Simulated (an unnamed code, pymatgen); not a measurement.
# Indexing a powder pattern

Radiation: neutrons of λ = 1 Å. One phase. It contains Y and Ti.

The pattern is calculated, not measured: kinematic powder neutron diffraction, constant wavelength, bound coherent scattering lengths of natural elements, Lorentz factor 1/(sin² θ cos θ), nuclear scattering alone (pymatgen; no thermal factor). Listed are lines of intensity 2 or more between 1° and 45°.

```
2θ (°)      I
12.890   24.0
15.491  100.0
21.520   54.9
22.422   37.6
25.947    6.1
27.368   33.1
28.371    3.9
28.997   29.7
31.275   26.9
34.553    7.1
34.720    5.5
35.662   40.3
36.961   18.9
37.179    6.2
38.823   36.1
39.357   13.1
41.725   23.5
43.660   28.0
43.851    4.6
```

Find the lattice, the cell and the symmetry.

The lines index on hexagonal axes, where 1/d² = 4(h² + hk + k²)/(3a²) + l²/c². Least squares over the listed lines gives 4/(3a²) = 0.050399 and 1/c² = 0.022257 Å⁻².

| 2θ (°) | 1/d² obs | hkl | 1/d² calc |
| --- | --- | --- | --- |
| 12.890 | 0.05040 | 100 | 0.05040 |
| 15.491 | 0.07266 | 101 | 0.07266 |
| 21.520 | 0.13942 | 102 | 0.13943 |
| 22.422 | 0.15120 | 110 | 0.15120 |
| 25.947 | 0.20160 | 200 | 0.20160 |
| 27.368 | 0.22386 | 201 | 0.22385 |
| 28.371 | 0.24022 | 112 | 0.24022 |
| 28.997 | 0.25071 | 103 | 0.25071 |
| 31.275 | 0.29063 | 202 | 0.29062 |
| 34.553 | 0.35280 | 210 | 0.35280 |
| 34.720 | 0.35611 | 004 | 0.35611 |
| 35.662 | 0.37506 | 211 | 0.37505 |
| 36.961 | 0.40191 | 203 | 0.40191 |
| 37.179 | 0.40650 | 104 | 0.40651 |
| 38.823 | 0.44183 | 212 | 0.44182 |
| 39.357 | 0.45358 | 300 | 0.45360 |
| 41.725 | 0.50730 | 114 | 0.50730 |
| 43.660 | 0.55310 | 213 | 0.55311 |
| 43.851 | 0.55771 | 204 | 0.55770 |

Cell: a = 5.1435 Å, c = 6.7030 Å; volume 153.6 Å³.

In the true structure no condition holds for general hkl: the lattice is primitive. Further conditions: hhl: l=2n (conditions on zones mark glide planes, those on rows screw axes). Absences alone leave P31c, P-31c, P6_3mc, P-62c and P6_3/mmc; intensities must choose among them.

The lines alone don't give the cell's content. In the model, 2 formula units of Y2Ti fill the cell, 25.6 Å³ a site, density 4.88 g/cm³.

The structure behind the pattern is Y₂Ti in P6_3/mmc (no. 194):

```
site  atom    x    y    z
  2d     Y  2/3  1/3  1/4
  2a     Y    0    0  1/2
  2c    Ti  2/3  1/3  3/4
```

The structure is made up (other elements in a known structure type) and was relaxed with DFT (PBEsol) in that symmetry; it need not be stable.

What the underlying runs cost (Y2Ti), all on 4 threads of Arm Neoverse V2, shared host:

| program | run | level | atoms | k-mesh | cutoff | wall time |
| --- | --- | --- | --- | --- | --- | --- |
| pymatgen | neutron powder pattern | – | – | – | – | 1.1 s |
| unnamed code | cell relaxation | PBEsol | 6 | 6×6×4 | 420 eV | 7.4 s |

[Logs are printed without paths, hosts, clocks, repeated set-up lines and the standing remarks that a program may print on its own settings, such as how far it seeks lower states.]

[A formula made up here can match a known compound.]
